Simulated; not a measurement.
# Simulated STM of W(100)-(2x1)-Tl, hollow site

Aim: Tersoff-Hamann images and vacuum spectra of W(100)-(2x1)-Tl, hollow site.

Program: an electronic-structure code. Level of theory: plane-wave DFT, LDA, built-in PAW, in the first sound run; inputs show where later runs differ. Results are calculated unless marked as measured.

## Step 1: The structure

The cell holds 11 atoms: 10 W and 1 Tl. Its edges and angles: a = 6.320 Å, b = 3.160 Å, c = 25.513 Å, α = 90.0°, β = 90.0°, γ = 90.0°. Vacuum lies along c.

## Step 2: Relaxation

The structure is relaxed first, because levels and dipoles at a surface follow the positions of the outer atoms.

File input.yaml:

```yaml
crystal:
  lattice:
    - [6.32, 0.0, 0.0]
    - [0.0, 3.16, 0.0]
    - [0.0, 0.0, 25.512965116]
  atoms:
    - { symbol: W, position: [0.0, 0.0, 0.3331639408] }
    - { symbol: W, position: [0.5, 0.0, 0.3331639408] }
    - { symbol: W, position: [0.25, 0.5, 0.3950932381] }
    - { symbol: W, position: [0.75, 0.5, 0.3950932381] }
    - { symbol: W, position: [0.0, 0.0, 0.4570225353] }
    - { symbol: W, position: [0.5, 0.0, 0.4570225353] }
    - { symbol: W, position: [0.25, 0.5, 0.5189518325] }
    - { symbol: W, position: [0.75, 0.5, 0.5189518325] }
    - { symbol: W, position: [0.0, 0.0, 0.5808811298] }
    - { symbol: W, position: [0.5, 0.0, 0.5808811298] }
    - { symbol: Tl, position: [0.25, 0.5, 0.6668360592] }
kpoints:
  mp_grid: { grid: [5, 9, 1] }
hamiltonian:
  xc: lda
scf:
  occupations: { method: fermi_dirac, width: 0.1 }
  convergence: { dr2_threshold: 1.0e-08 }
efield:
  axis: 3
  dipole_correction: true
  ramp_position: 0.97
  ramp_width: 0.06
relax:
  f_tol: 0.015
  max_steps: 90
  constraints: [{ sites: [0, 1, 2, 3] }]
output:
  write_potential: true
  write_density: true
  volumetric_format: npy
```

Command:

```console
$ dft run input.yaml --threads 4 --pin off --max-ram 6144MiB --backend cpu --events-out ev --progress --plain --runs-dir out
```

Then come: images and spectra; another functional: hamiltonian.xc = "rpbe"; another functional: hamiltonian.xc = "pbe"; A changed input. Settings of the main run: cutoff 420 eV, 10×20×1 k-mesh, Fermi-Dirac occupations, smearing width 0.05 eV, surface W(100)-(2x1)-Tl, hollow site, biases (-0.1, -0.5, -1, 0.1, 0.5, 1) V, heights (2.5, 4) Å, PAW set soft 2.

Before running: what should come out for the filled states, sample bias -1 V, setpoint the mean density at 4 Å?

An odd count of 153 valence electrons without spin polarisation leaves states at the Fermi level. The bright spots lie over Tl in the filled states and over Tl in the empty states, with corrugations from 0.69 to 1.3 Å. Between 3 and 5 Å the density falls as exp(−2κz) with κ from 1.12 to 1.25 Å⁻¹, so the current drops by a factor of 9.3 to 12 per ångström.

- work function: 4.64 eV
- filled states, sample bias -0.1 V, setpoint the mean density at 2.5 Å: corrugation 1.3 Å, highest over Tl
- filled states, sample bias -0.1 V, setpoint the mean density at 4 Å: corrugation 0.87 Å, highest over Tl
- filled states, sample bias -0.5 V, setpoint the mean density at 2.5 Å: corrugation 1.3 Å, highest over Tl
- filled states, sample bias -0.5 V, setpoint the mean density at 4 Å: corrugation 0.88 Å, highest over Tl
- filled states, sample bias -1 V, setpoint the mean density at 2.5 Å: corrugation 1.1 Å, highest over Tl
- filled states, sample bias -1 V, setpoint the mean density at 4 Å: corrugation 0.69 Å, highest over Tl
- empty states, sample bias +0.1 V, setpoint the mean density at 2.5 Å: corrugation 1.2 Å, highest over Tl
- empty states, sample bias +0.1 V, setpoint the mean density at 4 Å: corrugation 0.80 Å, highest over Tl
- empty states, sample bias +0.5 V, setpoint the mean density at 4 Å: corrugation 0.95 Å, highest over Tl
- empty states, sample bias +1 V, setpoint the mean density at 4 Å: corrugation 1.0 Å, highest over Tl

Windows of 0.1 eV or less hold few states of the mesh, so their images are sensitive to sampling. The Tersoff-Hamann model takes an s-wave tip and leaves out forces between tip and sample. Images nearer than 3 Å are at the edge of what it can describe. The in-plane cell was held at the value typed in, not relaxed. Spin-orbit coupling is left out, which matters for the bands of elements this heavy.

Wall times in the study that this comes from, which may hold more runs than are used here (TlW10, 11 atoms), all on 4 threads of Arm Neoverse V1, shared host:

| run | level | k-mesh | cutoff | wall time |
| --- | --- | --- | --- | --- |
| relaxation of atoms | LDA | 5×9×1 | 420 eV | 2.7 min |
| SCF and DOS | LDA | 10×20×1 | 420 eV | 3.3 min |
| SCF | RPBE | 10×20×1 | 420 eV | 2.8 min |
| SCF | PBE | 10×20×1 | 420 eV | 2.8 min |
| SCF (altered settings) | LDA | 3×5×1 | 420 eV | 15 s |
| SCF (altered settings) | LDA | 10×20×1 | 600 eV | 4.5 min |

[Logs are printed without paths, hosts, clocks, repeated set-up lines and the standing remarks that a program may print on its own settings, such as how far it seeks lower states.]

[Hosts, paths, dates, database ids (printed as entryN), source tags and the programs' standing remarks are cut or masked in the printed files.]
